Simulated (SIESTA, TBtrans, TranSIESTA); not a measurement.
# 1 layer of Ag in Ta(110), on the host's in-plane sites: electron transport, first of a series, part 3 of 4

How does the conductance change along a series of junctions, the first being 1 layer of Ag in Ta(110), on the host's in-plane sites? The current runs along the third cell vector; the first and last atoms are layers of the leads.

SIESTA 5.4.2, TranSIESTA 5.4.2 and TBtrans 5.4.2; PBEsol, numerical atomic orbitals (DZP), PseudoDojo norm-conserving files converted to PSML; Green functions with half-infinite leads (the session's first sound run).

So far, conductance (G₀): step 4 (T(E) at 0 V, 14 atoms, case layers 1) 0.511; step 6 (2 layers of Ag in Ta(110), on the host's in-plane sites, case …) 0.545. Also open channels of the lead: step 4 1.81.

### Step 8. Transmission at zero bias, 16 atoms, case layers 3

This step: PBEsol, numerical atomic orbitals (DZP), PseudoDojo norm-conserving files converted to PSML; open system by non-equilibrium Green functions (TBtrans 5.4.2).

TBT.fdf

```
TS.Voltage 0 eV
%block TBT.k
  16 0 0 0.0
  0 18 0 0.0
  0 0 1 0.0
%endblock TBT.k
%block TBT.Contour.line
  from -1.02 eV to 1.02 eV
  delta 0.04 eV
  method mid-rule
%endblock TBT.Contour.line
TBT.T.Bulk true
TBT.DOS.Gf true
TBT.T.Eig 0
TBT.Elecs.Eta 0.0001 eV
%include DEV.fdf
```

Command:

```sh
OMP_NUM_THREADS=1 mpirun -n 4 tbtrans TBT.fdf > s2.tbt0.out
```

What it wrote:

```text
[set-up: chosen lines alone; mixer, timer, moment and ruler lines and repeats of a warning are left out throughout]
                           *  WELCOME TO TBtrans  *
reinit: Reading from file TBT.fdf
reinit: System Label: DEV
tbt: Number of transport k-points = 146
tbt: Electronic temperature (reference)             =  300.0000 K
tbt: No applied bias
tbt:           >> Electrodes <<
tbt: >> Left
tbt:   Chemical shift                               =    0.000000 eV
tbt:   Electronic temperature                       =  300.000000 K
[...]
tbt:   Electronic temperature                       =  300.000000 K
tbt:   Electrode self-energy imaginary Eta          =  0.1000E-03 eV
ts:              >> TBtrans contour <<
 Left principal cell is perfect!
 Right principal cell is perfect!
Region (8): [A]-device
  [ 5 -- 12 ]
  [ 1 -- 4 ]
  [ 5 -- 8 ]
  [ 13 -- 16 ]
  [ 9 -- 12 ]
Region (3): [TRI] device region
tbt: [memory] sum of electrode and sparse: 10.723 MB
tbt: Estimated file size of DEV.TBT.nc: 8.730 MB
[...]
Currents (ensure entire Fermi function window):
Left -> Right, V [V] / I [A]:  0.00000     V /  0.00000     A
Left -> Right, V [V] / P [W]:  0.00000     V /  0.00000     W
```

Run time: 94 s. Hardware: 4 MPI ranks of Arm Neoverse V1, shared host; peak memory 0.25 GiB.

One spin. Table of transmission by energy, zero at the Fermi level:

```
energy (eV)  transmission
     -1.000         0.216
     -0.960         0.206
     -0.880         0.218
     -0.840         0.219
     -0.800         0.212
     -0.720         0.209
     -0.680         0.208
     -0.640         0.209
     -0.560         0.216
     -0.520         0.240
     -0.440         0.266
     -0.400         0.301
     -0.360         0.315
     -0.280         0.392
     -0.240         0.401
     -0.200         0.407
     -0.120         0.428
     -0.080         0.422
     -0.040         0.419
      0.000         0.417
      0.040         0.418
      0.080         0.417
      0.120         0.414
      0.200         0.388
      0.240         0.386
      0.280         0.366
      0.360         0.335
      0.400         0.306
      0.440         0.302
      0.520         0.278
      0.560         0.275
      0.640         0.233
      0.680         0.223
      0.720         0.204
      0.800         0.166
      0.840         0.161
      0.880         0.144
      0.960         0.124
      1.000         0.117
```

The conductance is 0.418 G0, 18 % under that of the case layers 1. Per area that is a resistance of 0.00241 Ω µm², or 1.85 fΩ m² once the contact resistance of the lead's 1.805 channels (thermal mean) is taken off.

### Step 9. Self-consistent junction, 0 V, 16 atoms, case layers 4

This step: PBEsol, numerical atomic orbitals (DZP), PseudoDojo norm-conserving files converted to PSML; open system by non-equilibrium Green functions (TranSIESTA 5.4.2).

System of this step: 4 layers of Ag in Ta(110), on the host's in-plane sites. The cell holds 16 atoms: 12 Ta and 4 Ag. Its edges and angles: a = 3.320 Å, b = 2.875 Å, c = 37.341 Å, α = 90.0°, β = 90.0°, γ = 54.7°. Regions: left electrode layer, 4 atoms (4 Ta); scattering region, 8 atoms (4 Ta and 4 Ag); right electrode layer, 4 atoms (4 Ta). The structure's axis is c.

Changed here: layers 4.

DEV.fdf

```
SystemLabel DEV
NumberOfAtoms 16
NumberOfSpecies 2
%block ChemicalSpeciesLabel
  1 73 Ta
  2 47 Ag
%endblock ChemicalSpeciesLabel
LatticeConstant 1.0 Ang
%block LatticeVectors
  3.320000 0.000000 0.000000
  1.660000 2.347595 0.000000
  0.000000 0.000000 37.341425
%endblock LatticeVectors
AtomicCoordinatesFormat Ang
%block AtomicCoordinatesAndAtomicSpecies
  0.000000 0.000000 1.173797 1
  1.660000 0.000000 3.521392 1
  0.000000 0.000000 5.868986 1
  1.660000 0.000000 8.216581 1
  0.000000 0.000000 10.564175 1
  1.660000 0.000000 12.911770 1
  0.000000 0.000000 15.231853 2
  1.660000 0.000000 17.524426 2
  0.000000 0.000000 19.816999 2
  1.660000 0.000000 22.109572 2
  0.000000 0.000000 24.429655 1
  1.660000 0.000000 26.777250 1
  0.000000 0.000000 29.124844 1
  1.660000 0.000000 31.472439 1
  0.000000 0.000000 33.820033 1
  1.660000 0.000000 36.167628 1
%endblock AtomicCoordinatesAndAtomicSpecies
XC.Functional GGA
XC.Authors PBEsol
PAO.BasisSize DZP
PAO.EnergyShift 0.01 Ry
PAO.SplitNorm 0.15
Mesh.Cutoff 300 Ry
ElectronicTemperature 300 K
Spin non-polarized
MaxSCFIterations 200
SCF.MustConverge true
SCF.DM.Tolerance 0.002
SCF.H.Tolerance 0.03 eV
TS.SCF.DM.Tolerance 0.0001
TS.SCF.H.Tolerance 2.205e-04 Ry
SCF.Mixer.Method Pulay
SCF.Mixer.Weight 0.05
SCF.Mixer.History 10
WriteMullikenPop 1
%block kgrid.MonkhorstPack
  8 0 0 0.0
  0 10 0 0.0
  0 0 2 0.0
%endblock kgrid.MonkhorstPack
%block TS.Elecs
  Left
  Right
%endblock TS.Elecs
%block TS.Elec.Left
  HS ELEC.TSHS
  DM-init bulk
  chemical-potential Left
  semi-inf-direction -A3
  electrode-position 1
  bulk true
  Eta 0.0001 eV
  Out-of-core true
  tbt.Out-of-core false
%endblock TS.Elec.Left
%block TS.Elec.Right
  HS ELEC.TSHS
  DM-init bulk
  chemical-potential Right
  semi-inf-direction +A3
  electrode-position end -1
  bulk true
  Eta 0.0001 eV
  Out-of-core true
  tbt.Out-of-core false
%endblock TS.Elec.Right
%block TS.ChemPots
  Left
  Right
%endblock TS.ChemPots
%block TS.ChemPot.Left
  mu V/2
  contour.eq
    begin
      C-Left
      T-Left
    end
%endblock TS.ChemPot.Left
%block TS.Contour.C-Left
  part circle
  from -110.0 eV + V/2 to -10 kT + V/2
  points 40
  method g-legendre
%endblock TS.Contour.C-Left
%block TS.Contour.T-Left
  part tail
  from prev to inf
  points 10
  method g-fermi
%endblock TS.Contour.T-Left
%block TS.ChemPot.Right
  mu -V/2
  contour.eq
    begin
      C-Right
      T-Right
    end
%endblock TS.ChemPot.Right
%block TS.Contour.C-Right
  part circle
  from -110.0 eV - V/2 to -10 kT - V/2
  points 40
  method g-legendre
%endblock TS.Contour.C-Right
%block TS.Contour.T-Right
  part tail
  from prev to inf
  points 10
  method g-fermi
%endblock TS.Contour.T-Right
TS.Elecs.Neglect.Principal true
TS.Contours.Eq.Pole 2.5 eV
%block TS.Contours.nEq
  neq
%endblock TS.Contours.nEq
%block TS.Contour.nEq.neq
  part line
  from -|V|/2 - 5 kT to |V|/2 + 5 kT
  delta 0.02 eV
  method mid-rule
%endblock TS.Contour.nEq.neq
Diag.ParallelOverK true
SaveElectrostaticPotential true
DM.UseSaveDM true
SolutionMethod transiesta
TS.Voltage 0 eV
TS.SCF.dQ.Converge false
TS.Contours.nEq.Eta 0.005 eV
```

Command:

```sh
OMP_NUM_THREADS=1 mpirun -n 4 siesta DEV.fdf > s3.scf0.out
```

What it wrote:

```text
[...]
initatomlists: Number of atoms, orbitals, and projectors:     16   304   456
siesta: k-grid: Number of k-points = 93
ts: Voltage                                         =    0.0000 Volts
Attempting to read DM, EDM from TSDE file... Failed...
Attempting to read DM from file... Failed...
InitMesh: MESH = 30 x 30 x 400 = 360000
[...]
iscf     Eharris(eV)        E_KS(eV)     FreeEng(eV)     dDmax    Ef(eV) dHmax(eV)
[...]
ts-scf:   14   -42784.135254   -42784.127737   -42784.127737  0.000054 -4.582758  0.005477
[...]
ts-scf:   16   -42784.147776   -42784.142262   -42784.142262  0.000078 -4.582758  0.003200
ts-q:   126.865    50.871     1.132    50.871     1.132 -0.453E-04
ts-scf:   17   -42784.137313   -42784.139813   -42784.139813  0.000047 -4.582758  0.001944
[...]
SCF Convergence by DM+H criterion
max |DM_out - DM_in|         :     0.0000474607
max |H_out - H_in|      (eV) :     0.0019441817
     Q(TS) - Q(dev)          :    -0.0000453240
SCF cycle converged after 17 iterations
Total charge                  [Q]  :    231.99995
Excess charge                [dQ]  : -4.53240E-05
siesta:         Total =  -38096.783259
siesta:         Fermi =      -4.582758
Job completed
```

The job ended after 4.4 min (4 MPI ranks; peak memory 1.1 GiB).

The open region is not held to a fixed charge; it ends 4.5e-5 electron under neutrality, which is small.

### Step 10. Transmission at zero bias, 16 atoms, case layers 4

This step: PBEsol, numerical atomic orbitals (DZP), PseudoDojo norm-conserving files converted to PSML; open system by non-equilibrium Green functions (TBtrans 5.4.2).

TBT.fdf is that of step 8.

Command:

```sh
OMP_NUM_THREADS=1 mpirun -n 4 tbtrans TBT.fdf > s3.tbt0.out
```

What it wrote:

```text
[set-up: chosen lines alone; mixer, timer, moment and ruler lines and repeats of a warning are left out throughout]
                           *  WELCOME TO TBtrans  *
reinit: Reading from file TBT.fdf
reinit: System Label: DEV
tbt: Number of transport k-points = 146
tbt: Electronic temperature (reference)             =  300.0000 K
tbt: No applied bias
tbt:           >> Electrodes <<
tbt: >> Left
tbt:   Chemical shift                               =    0.000000 eV
tbt:   Electronic temperature                       =  300.000000 K
[...]
tbt:   Electronic temperature                       =  300.000000 K
tbt:   Electrode self-energy imaginary Eta          =  0.1000E-03 eV
ts:              >> TBtrans contour <<
 Left principal cell is perfect!
 Right principal cell is perfect!
Region (8): [A]-device
  [ 5 -- 12 ]
  [ 1 -- 4 ]
  [ 5 -- 8 ]
  [ 13 -- 16 ]
  [ 9 -- 12 ]
Region (4): [TRI] device region
tbt: [memory] sum of electrode and sparse: 10.383 MB
tbt: Estimated file size of DEV.TBT.nc: 8.730 MB
[...]
Currents (ensure entire Fermi function window):
Left -> Right, V [V] / I [A]:  0.00000     V /  0.00000     A
Left -> Right, V [V] / P [W]:  0.00000     V /  0.00000     W
```

Wall time 99 s (4 MPI ranks); peak memory 0.2 GiB.

One spin. Transmission against energy, zero at the Fermi level:

```
energy (eV)  transmission
     -1.000         0.298
     -0.920         0.319
     -0.800         0.272
     -0.720         0.270
     -0.600         0.251
     -0.520         0.289
     -0.440         0.280
     -0.320         0.354
     -0.240         0.407
     -0.160         0.420
     -0.040         0.391
      0.000         0.361
      0.040         0.349
      0.160         0.317
      0.240         0.309
      0.320         0.281
      0.440         0.299
      0.520         0.274
      0.600         0.223
      0.720         0.193
      0.800         0.145
      0.920         0.123
      1.000         0.118
```

The conductance is 0.369 G0, 28 % under that of the case layers 1. Per area that is a resistance of 0.00273 Ω µm², or 2.17 fΩ m² once the contact resistance of the lead's 1.805 channels (thermal mean) is taken off.

### Step 11. The junction at zero bias, 18 atoms, case layers 5

This step: PBEsol, numerical atomic orbitals (DZP), PseudoDojo norm-conserving files converted to PSML; open system by non-equilibrium Green functions (TranSIESTA 5.4.2).

System of this step: 5 layers of Ag in Ta(110), on the host's in-plane sites. The cell holds 18 atoms: 13 Ta and 5 Ag. Its edges and angles: a = 3.320 Å, b = 2.875 Å, c = 41.982 Å, α = 90.0°, β = 90.0°, γ = 54.7°. Regions: left electrode layer, 4 atoms (4 Ta); scattering region, 10 atoms (5 Ta and 5 Ag); right electrode layer, 4 atoms (4 Ta). The structure's axis is c.

Changed here: layers 5.

Edit DEV.fdf of step 9 so:

```diff
@@ -1,3 +1,3 @@
 SystemLabel DEV
-NumberOfAtoms 16
+NumberOfAtoms 18
 NumberOfSpecies 2
@@ -11,3 +11,3 @@
   1.660000 2.347595 0.000000
-  0.000000 0.000000 37.341425
+  0.000000 0.000000 41.981593
 %endblock LatticeVectors
@@ -25,8 +25,10 @@
   1.660000 0.000000 22.109572 2
-  0.000000 0.000000 24.429655 1
-  1.660000 0.000000 26.777250 1
-  0.000000 0.000000 29.124844 1
-  1.660000 0.000000 31.472439 1
-  0.000000 0.000000 33.820033 1
-  1.660000 0.000000 36.167628 1
+  0.000000 0.000000 24.402145 2
+  1.660000 0.000000 26.722228 1
+  0.000000 0.000000 29.069823 1
+  1.660000 0.000000 31.417417 1
+  0.000000 0.000000 33.765012 1
+  1.660000 0.000000 36.112606 1
+  0.000000 0.000000 38.460201 1
+  1.660000 0.000000 40.807795 1
 %endblock AtomicCoordinatesAndAtomicSpecies
```

Command:

```sh
OMP_NUM_THREADS=1 mpirun -n 4 siesta DEV.fdf > s4.scf0.out
```

What it wrote:

```text
[...]
initatomlists: Number of atoms, orbitals, and projectors:     18   342   506
siesta: k-grid: Number of k-points = 93
ts: Voltage                                         =    0.0000 Volts
Attempting to read DM, EDM from TSDE file... Failed...
Attempting to read DM from file... Failed...
InitMesh: MESH = 30 x 30 x 450 = 405000
[...]
iscf     Eharris(eV)        E_KS(eV)     FreeEng(eV)     dDmax    Ef(eV) dHmax(eV)
[...]
ts-scf:   17   -48768.230428   -48768.223493   -48768.223493  0.000112 -4.584510  0.006903
[...]
ts-scf:   19   -48768.224283   -48768.224812   -48768.224812  0.000057 -4.584510  0.004245
ts-q:   158.869    50.871     1.131    50.871     1.128 -0.633E-04
ts-scf:   20   -48768.225741   -48768.225242   -48768.225242  0.000037 -4.584510  0.002564
[...]
SCF Convergence by DM+H criterion
max |DM_out - DM_in|         :     0.0000367320
max |H_out - H_in|      (eV) :     0.0025642483
     Q(TS) - Q(dev)          :    -0.0000632726
SCF cycle converged after 20 iterations
Total charge                  [Q]  :    263.99994
Excess charge                [dQ]  : -6.32726E-05
siesta:         Total =  -44080.868689
siesta:         Fermi =      -4.584510
Job completed
```

It took 5.9 min on 4 MPI ranks; peak memory 1.1 GiB.

The open region is not held to a fixed charge; it ends 6.3e-5 electron under neutrality, which is small.

### Step 12. T(E) at 0 V, 18 atoms, case layers 5

This step: PBEsol, numerical atomic orbitals (DZP), PseudoDojo norm-conserving files converted to PSML; open system by non-equilibrium Green functions (TBtrans 5.4.2).

TBT.fdf is that of step 10.

Command:

```sh
OMP_NUM_THREADS=1 mpirun -n 4 tbtrans TBT.fdf > s4.tbt0.out
```

What it wrote:

```text
[set-up: chosen lines alone; mixer, timer, moment and ruler lines and repeats of a warning are left out throughout]
                           *  WELCOME TO TBtrans  *
reinit: Reading from file TBT.fdf
reinit: System Label: DEV
tbt: Number of transport k-points = 146
tbt: Electronic temperature (reference)             =  300.0000 K
tbt: No applied bias
tbt:           >> Electrodes <<
tbt: >> Left
tbt:   Chemical shift                               =    0.000000 eV
tbt:   Electronic temperature                       =  300.000000 K
[...]
tbt:   Electronic temperature                       =  300.000000 K
tbt:   Electrode self-energy imaginary Eta          =  0.1000E-03 eV
ts:              >> TBtrans contour <<
 Left principal cell is perfect!
 Right principal cell is perfect!
Region (10): [A]-device
  [ 5 -- 14 ]
  [ 1 -- 4 ]
  [ 5 -- 8 ]
  [ 15 -- 18 ]
  [ 11 -- 14 ]
Region (3): [TRI] device region
tbt: [memory] sum of electrode and sparse: 11.156 MB
tbt: Estimated file size of DEV.TBT.nc: 9.810 MB
[...]
Currents (ensure entire Fermi function window):
Left -> Right, V [V] / I [A]:  0.00000     V /  0.00000     A
Left -> Right, V [V] / P [W]:  0.00000     V /  0.00000     W
```

It took 100 s on 4 MPI ranks; peak memory 0.21 GiB.

One spin. Table of transmission by energy, zero at the Fermi level:

energy (eV), transmission and a bar from the least value:
```
   -1.000      0.195 #######
   -0.920      0.210 #########
   -0.800      0.213 #########
   -0.720      0.241 ############
   -0.600      0.268 ###############
   -0.520      0.318 #####################
   -0.440      0.327 ######################
   -0.320      0.342 #######################
   -0.240      0.367 ##########################
   -0.160      0.388 ############################
   -0.080      0.405 ##############################
   -0.040      0.390 ############################
    0.000      0.377 ###########################
    0.040      0.372 ##########################
    0.160      0.338 #######################
    0.240      0.327 ######################
    0.320      0.305 ###################
    0.440      0.282 #################
    0.520      0.283 #################
    0.600      0.244 #############
    0.720      0.186 ######
    0.800      0.154 ###
    0.920      0.136 #
    1.000      0.126
```

The conductance is 0.379 G0, 26 % under that of the case layers 1. Per area that is a resistance of 0.00265 Ω µm², or 2.09 fΩ m² once the contact resistance of the lead's 1.805 channels (thermal mean) is taken off.

### Step 13. Self-consistent junction, 0 V, 18 atoms, case layers 6

This step: PBEsol, numerical atomic orbitals (DZP), PseudoDojo norm-conserving files converted to PSML; open system by non-equilibrium Green functions (TranSIESTA 5.4.2).

System of this step: 6 layers of Ag in Ta(110), on the host's in-plane sites. The cell holds 18 atoms: 12 Ta and 6 Ag. Its edges and angles: a = 3.320 Å, b = 2.875 Å, c = 41.927 Å, α = 90.0°, β = 90.0°, γ = 54.7°. Regions: left electrode layer, 4 atoms (4 Ta); scattering region, 10 atoms (4 Ta and 6 Ag); right electrode layer, 4 atoms (4 Ta). The structure's axis is c.

Changed here: layers 6.

Edit DEV.fdf of step 11 so:

```diff
@@ -11,3 +11,3 @@
   1.660000 2.347595 0.000000
-  0.000000 0.000000 41.981593
+  0.000000 0.000000 41.926571
 %endblock LatticeVectors
@@ -26,9 +26,9 @@
   0.000000 0.000000 24.402145 2
-  1.660000 0.000000 26.722228 1
-  0.000000 0.000000 29.069823 1
-  1.660000 0.000000 31.417417 1
-  0.000000 0.000000 33.765012 1
-  1.660000 0.000000 36.112606 1
-  0.000000 0.000000 38.460201 1
-  1.660000 0.000000 40.807795 1
+  1.660000 0.000000 26.694717 2
+  0.000000 0.000000 29.014801 1
+  1.660000 0.000000 31.362395 1
+  0.000000 0.000000 33.709990 1
+  1.660000 0.000000 36.057584 1
+  0.000000 0.000000 38.405179 1
+  1.660000 0.000000 40.752774 1
 %endblock AtomicCoordinatesAndAtomicSpecies
```

Command:

```sh
OMP_NUM_THREADS=1 mpirun -n 4 siesta DEV.fdf > s5.scf0.out
```

What it wrote:

```text
[...]
initatomlists: Number of atoms, orbitals, and projectors:     18   342   492
siesta: k-grid: Number of k-points = 93
ts: Voltage                                         =    0.0000 Volts
Attempting to read DM, EDM from TSDE file... Failed...
Attempting to read DM from file... Failed...
InitMesh: MESH = 30 x 30 x 450 = 405000
[...]
iscf     Eharris(eV)        E_KS(eV)     FreeEng(eV)     dDmax    Ef(eV) dHmax(eV)
[...]
ts-scf:   14   -51211.715025   -51211.714740   -51211.714740  0.000101 -4.582432  0.006698
[...]
ts-scf:   16   -51211.750464   -51211.735054   -51211.735054  0.000149 -4.582432  0.001412
ts-q:   164.866    50.871     1.131    50.871     1.131  0.342E-04
ts-scf:   17   -51211.733767   -51211.734425   -51211.734425  0.000008 -4.582432  0.000930
[...]
SCF Convergence by DM+H criterion
max |DM_out - DM_in|         :     0.0000076910
max |H_out - H_in|      (eV) :     0.0009296471
     Q(TS) - Q(dev)          :     0.0000342259
SCF cycle converged after 17 iterations
Total charge                  [Q]  :    270.00003
Excess charge                [dQ]  :  3.42259E-05
siesta:         Total =  -46524.377872
siesta:         Fermi =      -4.582432
Job completed
```

Wall time 5.3 min (4 MPI ranks); peak memory 1.1 GiB.

The open region is not held to a fixed charge; it ends 3.4e-5 electron over neutrality, which is small.

(Continued in part 4 of 4.)

[Logs are printed without paths, hosts, clocks, repeated set-up lines and the standing remarks that a program may print on its own settings, such as how far it seeks lower states.]

[Hosts, paths, dates, database ids (printed as entryN), source tags and the programs' standing remarks are cut or masked in the printed files.]

[The hand estimate by Mott's formula is printed only where it lies within 25 % of the full integral.]
